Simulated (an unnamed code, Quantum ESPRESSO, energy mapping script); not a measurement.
## Spin model of CrCuO2 in the delafossite structure from collinear orders

Aim: the exchange couplings of CrCuO2 in the delafossite structure from the energies of a few collinear orders, and the ordering temperature that they give.

Method: LDA with U = 3.15 eV on Cr d, ortho-atomic projectors; plane waves, U on orthogonalised atomic orbitals unless named otherwise, collinear spin, no spin–orbit coupling, in Quantum ESPRESSO 7.5.

### Step 1. The structure

The structure is trigonal, space group R-3m (No. 166). Conventional cell: a = 2.968 Å, b = 2.968 Å, c = 16.877 Å, α = 90.00°, β = 90.00°, γ = 120.00°. Nearest to Cu lie 2 O at 1.82 Å. Nearest to Cr lie 6 O at 1.98 Å. Nearest to O lie 1 Cu at 1.82 Å and 3 Cr at 1.98 Å. delafossite prototype, lattice guessed from radii. Farther neighbours and most contacts between anions are not listed.

This cell was built for the study (delafossite prototype, lattice guessed from radii), not taken from an experiment; the compound need not form in this structure.

The cell was relaxed beforehand in the unnamed code under PBEsol with U = 3.68 eV on Cr d, ortho-atomic projectors, D3(BJ) dispersion, from parallel moments.

A Hubbard U penalises fractional filling of the shell. It raises the cost of virtual hops to the neighbours, so couplings that rest on such hops usually weaken. These runs use Quantum ESPRESSO.

### Step 2. Run 1 (parallel; cell A, 8 atoms)

Each cell gets its own parallel run on the same mesh, so that most of the mesh error cancels in the differences.

The potential files are GBRV's for LDA; pw.x takes the functional from them. The tables below number the atoms in the order of the source structure, while pw.in lists the atoms with a U first.

pw.in reads:

```
&control
  calculation = 'scf'
  prefix = 'pw'
  outdir = './tmp/'
  pseudo_dir = './pseudo/'
  verbosity = 'low'
/
&system
  ibrav = 0
  nat = 8
  ntyp = 3
  ecutwfc = 45
  ecutrho = 360
  nbnd = 67
  occupations = 'smearing'
  smearing = 'fd'
  degauss = 0.00367493
  nspin = 2
  starting_magnetization(1) = 0.2143
/
&electrons
  conv_thr = 2.0e-08
  electron_maxstep = 120
  mixing_beta = 0.3
  mixing_mode = 'plain'
/
ATOMIC_SPECIES
  Cr 51.9961 Cr.upf
  Cu 63.5460 Cu.upf
  O 15.9990 O.upf
CELL_PARAMETERS angstrom
  -1.48403568 2.57042520 0.00000000
  -4.45210704 -2.57042520 0.00000000
  1.48403568 0.85680840 5.62551626
ATOMIC_POSITIONS crystal
  Cr 0.50000000 0.00000000 0.50000000
  Cr 0.00000000 0.50000000 0.50000000
  Cu 0.50000000 0.50000000 0.00000000
  Cu 0.00000000 0.00000000 0.00000000
  O 0.50000000 0.60767756 0.32303268
  O 0.00000000 0.10767756 0.32303268
  O 0.50000000 0.39232244 0.67696732
  O 0.00000000 0.89232244 0.67696732
K_POINTS automatic
  7 4 4 0 0 0
HUBBARD {ortho-atomic}
U Cr-3d 3.15
```

Command:

```sh
> OMP_NUM_THREADS=1 mpirun -n 8 pw.x -nk 8 -in pw.in > pw.out
```

Log:

```text
Program PWSCF v.7.5 starts
[...]
unit-cell volume          =     579.2530 (a.u.)^3
     number of atoms/cell      =            8
[...]
number of electrons       =        90.00
     number of Kohn-Sham states=           67
     kinetic-energy cutoff     =      45.0000  Ry
     charge density cutoff     =     360.0000  Ry
     scf convergence threshold =      2.0E-08
[...]
Exchange-correlation= SLA  PZ   NOGX NOGC
[...]
Hubbard projectors: ortho-atomic
     Hubbard parameters of DFT+U (Dudarev formulation) in eV:
[...]
atomic species   magnetization
[...]
4 Sym. Ops., with inversion, found
[...]
number of k points=    40  Fermi-Dirac smearing, width (Ry)=  0.0037
[...]
Number of occupied Hubbard levels =    6.8000
     Atomic wfc used for Hubbard projectors are orthogonalized
[...]
iteration #  1     ecut=    45.00 Ry     beta= 0.30
[...]
Number of occupied Hubbard levels =    7.8412
[...]
total energy              =   -1282.81338475 Ry
     estimated scf accuracy    <      12.89611467 Ry
     total magnetization       =     5.90 Bohr mag/cell
     absolute magnetization    =     6.65 Bohr mag/cell
     iteration #  2     ecut=    45.00 Ry     beta= 0.30
[...]
total energy              =   -1286.68176441 Ry
     estimated scf accuracy    <       6.82374755 Ry
     total magnetization       =     5.63 Bohr mag/cell
     absolute magnetization    =     5.94 Bohr mag/cell
     iteration #  3     ecut=    45.00 Ry     beta= 0.30
[...]
total energy              =   -1287.12549563 Ry
     estimated scf accuracy    <       0.73248076 Ry
     total magnetization       =     6.00 Bohr mag/cell
     absolute magnetization    =     6.34 Bohr mag/cell
     iteration #  4     ecut=    45.00 Ry     beta= 0.30
[...]
total energy              =   -1287.16755290 Ry
     estimated scf accuracy    <       0.09666692 Ry
     total magnetization       =     6.00 Bohr mag/cell
     absolute magnetization    =     6.31 Bohr mag/cell
     iteration #  5     ecut=    45.00 Ry     beta= 0.30
[...]
total energy              =   -1287.16573281 Ry
     estimated scf accuracy    <       0.39775767 Ry
     total magnetization       =     6.00 Bohr mag/cell
     absolute magnetization    =     6.43 Bohr mag/cell
     iteration #  6     ecut=    45.00 Ry     beta= 0.30
[...]
total energy              =   -1287.19833698 Ry
     estimated scf accuracy    <       0.00936362 Ry
     total magnetization       =     6.00 Bohr mag/cell
     absolute magnetization    =     6.36 Bohr mag/cell
     iteration #  7     ecut=    45.00 Ry     beta= 0.30
[...]
total energy              =   -1287.19782353 Ry
     estimated scf accuracy    <       0.02354699 Ry
     total magnetization       =     6.00 Bohr mag/cell
     absolute magnetization    =     6.33 Bohr mag/cell
     iteration #  8     ecut=    45.00 Ry     beta= 0.30
[...]
total energy              =   -1287.20263439 Ry
     estimated scf accuracy    <       0.00188045 Ry
     total magnetization       =     6.00 Bohr mag/cell
     absolute magnetization    =     6.34 Bohr mag/cell
     iteration #  9     ecut=    45.00 Ry     beta= 0.30
[...]
total energy              =   -1287.20242554 Ry
     estimated scf accuracy    <       0.00128313 Ry
     total magnetization       =     6.00 Bohr mag/cell
     absolute magnetization    =     6.34 Bohr mag/cell
     iteration # 10     ecut=    45.00 Ry     beta= 0.30
[...]
total energy              =   -1287.20243666 Ry
     estimated scf accuracy    <       0.00017455 Ry
     total magnetization       =     6.00 Bohr mag/cell
     absolute magnetization    =     6.34 Bohr mag/cell
     iteration # 11     ecut=    45.00 Ry     beta= 0.30
[...]
total energy              =   -1287.20247335 Ry
     estimated scf accuracy    <       0.00002067 Ry
     total magnetization       =     6.00 Bohr mag/cell
     absolute magnetization    =     6.34 Bohr mag/cell
     iteration # 12     ecut=    45.00 Ry     beta= 0.30
[...]
total energy              =   -1287.20247846 Ry
     estimated scf accuracy    <       0.00000406 Ry
     total magnetization       =     6.00 Bohr mag/cell
     absolute magnetization    =     6.33 Bohr mag/cell
     iteration # 13     ecut=    45.00 Ry     beta= 0.30
[...]
total energy              =   -1287.20247884 Ry
     estimated scf accuracy    <       0.00000026 Ry
     total magnetization       =     6.00 Bohr mag/cell
     absolute magnetization    =     6.33 Bohr mag/cell
     iteration # 14     ecut=    45.00 Ry     beta= 0.30
[...]
total energy              =   -1287.20247886 Ry
     estimated scf accuracy    <       0.00000026 Ry
[...]
Atomic magnetic moment for atom   1 =   3.02584
     SPIN  1
     eigenvalues:
       0.324  0.324  0.986  0.988  0.988
     eigenvectors (columns):
       0.000  0.000  1.000  0.002 -0.000
      -0.394  0.682  0.001 -0.533 -0.308
       0.682  0.394  0.001 -0.308  0.533
       0.533  0.308 -0.001  0.394 -0.682
      -0.308  0.533 -0.001  0.682  0.394
     occupation matrix ns (before diag.):
       0.986 -0.000 -0.000 -0.000 -0.000
      -0.000  0.576 -0.000  0.000 -0.323
      -0.000 -0.000  0.576 -0.323  0.000
      -0.000  0.000 -0.323  0.736  0.000
[...]
SPIN  2
     eigenvalues:
[...]
eigenvectors (columns):
[...]
occupation matrix ns (before diag.):
[...]
------------------------ ATOM    2 ------------------------
     Tr[ns(  2)] (up, down, total) =   3.61065  0.58481  4.19546
     Atomic magnetic moment for atom   2 =   3.02584
     SPIN  1
     eigenvalues:
[...]
eigenvectors (columns):
[...]
occupation matrix ns (before diag.):
[...]
SPIN  2
     eigenvalues:
[...]
eigenvectors (columns):
[...]
occupation matrix ns (before diag.):
       0.050  0.000  0.000  0.000  0.000
       0.000  0.146 -0.000 -0.000  0.067
       0.000 -0.000  0.146  0.067 -0.000
       0.000 -0.000  0.067  0.122  0.000
       0.000  0.067 -0.000  0.000  0.122
     Number of occupied Hubbard levels =    8.3909
 ------ SPIN UP ------------
          k = 0.0000 0.0000 0.0000 (  2935 PWs)   bands (ev):
   -99.5498 -99.5489 -61.1198 -61.0975 -57.5833 -57.5820 -57.3219 -57.3124
   -57.3090 -57.3090 -32.9266 -32.7738 -32.7644 -32.7304 -32.7304 -32.7283
    -8.5540  -7.3308  -6.9603  -6.8768   2.8252   3.3694   5.1810   5.3806
     5.4879   5.4879   6.0545   7.1827   7.4913   7.5284   7.5480   8.1615
     8.7222   8.7222   8.7674   8.7674   8.9116   9.4556   9.4709   9.4825
     9.4825   9.5727   9.8408   9.8603   9.8603  10.1122  10.1960  11.1947
    13.8238  13.9455  14.3432  14.4817  14.5382  14.5382  18.0907  18.3605
    20.2088  20.6562  23.7074  23.9173  24.0555  24.1810  25.5773  26.1384
    28.4298  28.4298  29.4055
          k = 0.0000 0.0000 0.1319 (  2937 PWs)   bands (ev):
   -99.5498 -99.5489 -61.1199 -61.0975 -57.5833 -57.5820 -57.3219 -57.3124
   -57.3090 -57.3090 -32.9266 -32.7738 -32.7644 -32.7304 -32.7304 -32.7283
[...]
28.2302  28.2302  29.2841
          k =-0.0000 0.0000-0.2638 (  2906 PWs)   bands (ev):
[...]
28.0881  28.0881  29.1730
          k =-0.1250-0.0722 0.0440 (  2929 PWs)   bands (ev):
[...]
26.7602  27.0784  27.5982
          k =-0.1250-0.0722 0.1759 (  2919 PWs)   bands (ev):
[...]
27.2872  27.4445  27.4453
          k =-0.1250-0.0722-0.2198 (  2935 PWs)   bands (ev):
[...]
26.4893  27.3040  27.8257
          k =-0.1250-0.0722-0.0879 (  2930 PWs)   bands (ev):
[... cut ...]
[...]
25.9196  26.2128  26.9845
          k =-0.1429 0.2474 0.1319 (  2966 PWs)   bands (ev):
[...]
26.0859  26.3498  27.1469
          k =-0.1429 0.2474-0.2638 (  2960 PWs)   bands (ev):
[...]
25.5845  26.7239  27.1917
          k =-0.2679 0.1753 0.0440 (  2960 PWs)   bands (ev):
[...]
25.8485  26.4949  27.5231
          k =-0.2679 0.1753 0.1759 (  2951 PWs)   bands (ev):
[...]
k =-0.2679 0.1753-0.2198 (  2959 PWs)   bands (ev):
[...]
k =-0.2679 0.1753-0.0879 (  2958 PWs)   bands (ev):
[...]
k = 0.1071 0.3918-0.0879 (  2956 PWs)   bands (ev):
[...]
k = 0.1071 0.3918 0.0440 (  2956 PWs)   bands (ev):
[...]
k = 0.1071 0.3918-0.3517 (  2954 PWs)   bands (ev):
[...]
k =-0.2143 0.3712 0.0000 (  2946 PWs)   bands (ev):
[...]
k =-0.2143 0.3712 0.1319 (  2968 PWs)   bands (ev):
[...]
k =-0.2143 0.3712-0.2638 (  2980 PWs)   bands (ev):
[...]
k =-0.3393 0.2990 0.0440 (  2964 PWs)   bands (ev):
[...]
k =-0.3393 0.2990 0.1759 (  2969 PWs)   bands (ev):
[...]
k =-0.3393 0.2990-0.2198 (  2967 PWs)   bands (ev):
[...]
26.1360  26.2370  26.6554
          k =-0.3393 0.2990-0.0879 (  2962 PWs)   bands (ev):
[...]
26.5149  26.8461  27.0575
          k = 0.0357 0.5155-0.0879 (  2946 PWs)   bands (ev):
[...]
26.1771  26.1771  27.4280
          k = 0.0357 0.5155 0.0440 (  2958 PWs)   bands (ev):
[...]
26.0630  26.4233  26.9752
          k = 0.0357 0.5155-0.3517 (  2944 PWs)   bands (ev):
[...]
5.6737   5.6737   6.6335   6.6335   7.2561   7.2561   7.5812   7.5812
     8.7699   8.7699   9.6606   9.6607   9.9803   9.9804  10.0769  10.0770
    10.8411  10.8412  13.8545  13.8545  14.3815  14.3816  15.1874  15.1875
    15.2500  15.2500  16.1872  16.1873  16.4997  16.4997  18.6755  18.6755
    21.0299  21.0299  23.8236  23.8236  24.0714  24.0714  24.9281  24.9281
    26.1895  26.1896  27.0487
     the Fermi energy is    12.0790 ev
!    total energy              =   -1287.20247891 Ry
     estimated scf accuracy    <       0.00000002 Ry
     smearing contrib. (-TS)   =      -0.00000000 Ry
     internal energy E=F+TS    =   -1287.20247890 Ry
     The total energy is F=E-TS. E is the sum of the following terms:
     one-electron contribution =    -827.44769936 Ry
     hartree contribution      =     458.79968983 Ry
     xc contribution           =    -149.83769643 Ry
     ewald contribution        =    -768.94045594 Ry
     Hubbard energy            =       0.22368299 Ry
     total magnetization       =     6.00 Bohr mag/cell
     absolute magnetization    =     6.33 Bohr mag/cell
     convergence has been achieved in  15 iterations
=------------------------------------------------------------------------------=
   JOB DONE.
=------------------------------------------------------------------------------=
```

It took 56 s on 8 MPI ranks of Arm Neoverse V2, shared host; peak memory 1.2 GiB.

Spin moment in the sphere by atom:

```tsv
atom	spin moment in the sphere (μB)
Cu1	-0.01
Cu2	-0.01
Cr3	2.48
Cr4	2.48
O5	-0.02
O6	-0.02
O7	-0.02
O8	-0.02
```

The run ends ferromagnetic.

### Step 3. Compensated +− start in cell A (8 atoms)

This order reverses 4 of the 6 neighbours at 2.97 Å and 4 of the 6 neighbours at 5.88 Å, counted for an average magnetic atom.

Edit pw.in of step 2 so:

```diff
@@ -10,6 +10,6 @@
   nat = 8
-  ntyp = 3
+  ntyp = 4
   ecutwfc = 45
   ecutrho = 360
-  nbnd = 67
+  nbnd = 64
   occupations = 'smearing'
@@ -19,2 +19,3 @@
   starting_magnetization(1) = 0.2143
+  starting_magnetization(2) = -0.2143
 /
@@ -27,3 +28,4 @@
 ATOMIC_SPECIES
-  Cr 51.9961 Cr.upf
+  Cr1 51.9961 Cr.upf
+  Cr2 51.9961 Cr.upf
   Cu 63.5460 Cu.upf
@@ -35,4 +37,4 @@
 ATOMIC_POSITIONS crystal
-  Cr 0.50000000 0.00000000 0.50000000
-  Cr 0.00000000 0.50000000 0.50000000
+  Cr1 0.50000000 0.00000000 0.50000000
+  Cr2 0.00000000 0.50000000 0.50000000
   Cu 0.50000000 0.50000000 0.00000000
@@ -46,2 +48,3 @@
 HUBBARD {ortho-atomic}
-U Cr-3d 3.15
+U Cr1-3d 3.15
+U Cr2-3d 3.15
```

Log:

```text
[banner, memory and clock lines left out]
Program PWSCF v.7.5 starts
[...]
unit-cell volume          =     579.2530 (a.u.)^3
     number of atoms/cell      =            8
[...]
number of electrons       =        90.00
     number of Kohn-Sham states=           64
     kinetic-energy cutoff     =      45.0000  Ry
     charge density cutoff     =     360.0000  Ry
     scf convergence threshold =      2.0E-08
[...]
Exchange-correlation= SLA  PZ   NOGX NOGC
[...]
Hubbard projectors: ortho-atomic
     Hubbard parameters of DFT+U (Dudarev formulation) in eV:
[...]
atomic species   magnetization
[...]
4 Sym. Ops., with inversion, found
[...]
number of k points=    40  Fermi-Dirac smearing, width (Ry)=  0.0037
[...]
Number of occupied Hubbard levels =    6.8000
     Atomic wfc used for Hubbard projectors are orthogonalized
[...]
iteration #  1     ecut=    45.00 Ry     beta= 0.30
[...]
Number of occupied Hubbard levels =    7.7711
[...]
total energy              =   -1282.87936294 Ry
     estimated scf accuracy    <      12.77339727 Ry
     total magnetization       =    -0.00 Bohr mag/cell
     absolute magnetization    =     6.37 Bohr mag/cell
     iteration #  2     ecut=    45.00 Ry     beta= 0.30
[...]
total energy              =   -1286.68220560 Ry
     estimated scf accuracy    <       6.64935759 Ry
     total magnetization       =     0.00 Bohr mag/cell
     absolute magnetization    =     5.71 Bohr mag/cell
     iteration #  3     ecut=    45.00 Ry     beta= 0.30
[...]
total energy              =   -1287.12186465 Ry
     estimated scf accuracy    <       0.69860832 Ry
     total magnetization       =    -0.00 Bohr mag/cell
     absolute magnetization    =     6.28 Bohr mag/cell
[...]
total energy              =   -1287.20196771 Ry
[...]
iteration # 14     ecut=    45.00 Ry     beta= 0.30
[...]
total energy              =   -1287.20196769 Ry
     estimated scf accuracy    <       0.00000022 Ry
     total magnetization       =    -0.00 Bohr mag/cell
     absolute magnetization    =     6.27 Bohr mag/cell
     iteration # 15     ecut=    45.00 Ry     beta= 0.30
[...]
Magnetic moment per site  (integrated on atomic sphere of radius R)
     atom   1 (R=0.275)  charge= 10.9042  magn=  2.4515
     atom   2 (R=0.275)  charge= 10.9042  magn= -2.4515
[...]
0.003 -0.325  0.003  0.006  0.729
     Number of occupied Hubbard levels =    8.3873
 ------ SPIN UP ------------
          k = 0.0000 0.0000 0.0000 (  2935 PWs)   bands (ev):
   -99.5517 -99.5292 -61.1549 -58.1005 -57.5881 -57.5587 -57.3147 -57.3123
   -57.2992 -57.2868 -32.8952 -32.7980 -32.7701 -29.9835 -29.8793 -29.7509
    -8.5081  -7.2978  -6.9334  -6.8576   3.1201   3.7237   5.3651   5.4664
[...]
k = 0.0000 0.0000 0.1319 (  2937 PWs)   bands (ev):
[...]
k =-0.0000 0.0000-0.2638 (  2906 PWs)   bands (ev):
[...]
k =-0.1250-0.0722 0.0440 (  2929 PWs)   bands (ev):
[...]
k =-0.1250-0.0722 0.1759 (  2919 PWs)   bands (ev):
[...]
k =-0.1250-0.0722-0.2198 (  2935 PWs)   bands (ev):
[...]
[... cut ...]
[...]
k =-0.1429 0.2474 0.0000 (  2962 PWs)   bands (ev):
[...]
k =-0.1429 0.2474 0.1319 (  2966 PWs)   bands (ev):
[...]
k =-0.1429 0.2474-0.2638 (  2960 PWs)   bands (ev):
[...]
k =-0.2679 0.1753 0.0440 (  2960 PWs)   bands (ev):
[...]
k =-0.2679 0.1753-0.2198 (  2959 PWs)   bands (ev):
[...]
k =-0.2679 0.1753-0.0879 (  2958 PWs)   bands (ev):
[...]
k = 0.1071 0.3918-0.0879 (  2956 PWs)   bands (ev):
[...]
k = 0.1071 0.3918 0.0440 (  2956 PWs)   bands (ev):
[...]
k = 0.1071 0.3918-0.3517 (  2954 PWs)   bands (ev):
[...]
k =-0.2143 0.3712-0.2638 (  2980 PWs)   bands (ev):
[...]
k =-0.3393 0.2990 0.0440 (  2964 PWs)   bands (ev):
[...]
k =-0.3393 0.2990 0.1759 (  2969 PWs)   bands (ev):
[...]
k =-0.3393 0.2990-0.2198 (  2967 PWs)   bands (ev):
[...]
k =-0.3393 0.2990-0.0879 (  2962 PWs)   bands (ev):
[...]
k = 0.0357 0.5155-0.0879 (  2946 PWs)   bands (ev):
[...]
k = 0.0357 0.5155 0.0440 (  2958 PWs)   bands (ev):
[...]
k = 0.0357 0.5155-0.3517 (  2944 PWs)   bands (ev):
[...]
14.3224  14.9888  15.0040  15.2184  16.1196  16.3134  18.5986  18.6040
    20.8255  20.8423  23.7176  23.7895  23.8080  24.0129  24.2929  24.7558
     the Fermi energy is    12.1365 ev
!    total energy              =   -1287.20196773 Ry
     estimated scf accuracy    <       0.00000001 Ry
     smearing contrib. (-TS)   =      -0.00000000 Ry
     internal energy E=F+TS    =   -1287.20196773 Ry
     The total energy is F=E-TS. E is the sum of the following terms:
     one-electron contribution =    -827.40255624 Ry
     hartree contribution      =     458.73830406 Ry
     xc contribution           =    -149.82321332 Ry
     ewald contribution        =    -768.94045594 Ry
     Hubbard energy            =       0.22595370 Ry
     total magnetization       =    -0.00 Bohr mag/cell
     absolute magnetization    =     6.27 Bohr mag/cell
     convergence has been achieved in  15 iterations
```

The job ended after 55 s (8 MPI ranks; peak memory 1.2 GiB; 7.3 min of CPU time).

Spin moment in the sphere by atom:

```tsv
atom	spin moment in the sphere (μB)
Cu1	0.01
Cu2	-0.01
Cr3	2.45
Cr4	-2.45
O5	0.01
O6	-0.01
O7	0.01
O8	-0.01
```

The run ends antiferromagnetic, 3.48 meV a magnetic atom above the parallel order of its cell.

### Step 4. Order 3: parallel, cell B of 12 atoms

A new cell needs its own zero of energy.

pw.in reads:

```
&control
  calculation = 'scf'
  prefix = 'pw'
  outdir = './tmp/'
  pseudo_dir = './pseudo/'
  verbosity = 'low'
/
&system
  ibrav = 0
  nat = 12
  ntyp = 3
  ecutwfc = 45
  ecutrho = 360
  nbnd = 99
  occupations = 'smearing'
  smearing = 'fd'
  degauss = 0.00367493
  nspin = 2
  starting_magnetization(1) = 0.2143
/
&electrons
  conv_thr = 3.0e-08
  electron_maxstep = 120
  mixing_beta = 0.3
  mixing_mode = 'plain'
/
ATOMIC_SPECIES
  Cr 51.9961 Cr.upf
  Cu 63.5460 Cu.upf
  O 15.9990 O.upf
CELL_PARAMETERS angstrom
  -2.96807136 0.00000000 0.00000000
  0.00000000 -3.42723360 -5.62551626
  1.48403568 -4.28404199 5.62551626
ATOMIC_POSITIONS crystal
  Cr 0.66666667 0.83333333 0.33333333
  Cr 0.00000000 0.50000000 0.00000000
  Cr 0.33333333 0.16666667 0.66666667
  Cu 0.33333333 0.66666667 0.66666667
  Cu 0.66666667 0.33333333 0.33333333
  Cu 0.00000000 0.00000000 0.00000000
  O 0.40511837 0.48720407 0.81023675
  O 0.73845171 0.15387073 0.47690341
  O 0.07178504 0.82053740 0.14357008
  O 0.92821496 0.17946260 0.85642992
  O 0.26154829 0.84612927 0.52309659
  O 0.59488163 0.51279593 0.18976325
K_POINTS automatic
  7 4 7 0 0 0
HUBBARD {ortho-atomic}
U Cr-3d 3.15
```

Log:

```text
[banner, memory and clock lines left out]
Program PWSCF v.7.5 starts
[...]
unit-cell volume          =     868.8795 (a.u.)^3
     number of atoms/cell      =           12
[...]
number of electrons       =       135.00
     number of Kohn-Sham states=           99
     kinetic-energy cutoff     =      45.0000  Ry
     charge density cutoff     =     360.0000  Ry
[...]
The total energy is F=E-TS. E is the sum of the following terms:
     one-electron contribution =   -1241.17478893 Ry
     hartree contribution      =     688.20313228 Ry
     xc contribution           =    -224.75692420 Ry
     ewald contribution        =   -1153.41068445 Ry
     Hubbard energy            =       0.33552795 Ry
     total magnetization       =     9.00 Bohr mag/cell
     absolute magnetization    =     9.50 Bohr mag/cell
     convergence has been achieved in  15 iterations
[key lines of the parts left out:]
!    total energy              =   -1930.80373735 Ry
the Fermi energy is    12.0546 ev
```

Elapsed: 4 min, on 8 MPI ranks; peak memory 2.2 GiB; 32 min of CPU time.

The run ends ferromagnetic. For each magnetic atom its energy differs from the parallel run of the first cell by -0.09 meV, an error that one common reference would have brought in.

(Continued in part 2 of 2.)

[Logs and program files are shortened in this print: banners, set-up blocks, solver, clock and traceback lines can be left out without a mark of their own.]

[Logs are printed without paths, hosts, clocks, repeated set-up lines and the standing remarks that a program may print on its own settings, such as how far it seeks lower states.]

[Hosts, paths, dates, database ids (printed as entryN), source tags and the programs' standing remarks are cut or masked in the printed files.]

[Where a cell is said to come from a database of computed structures, the database is the Materials Project.]
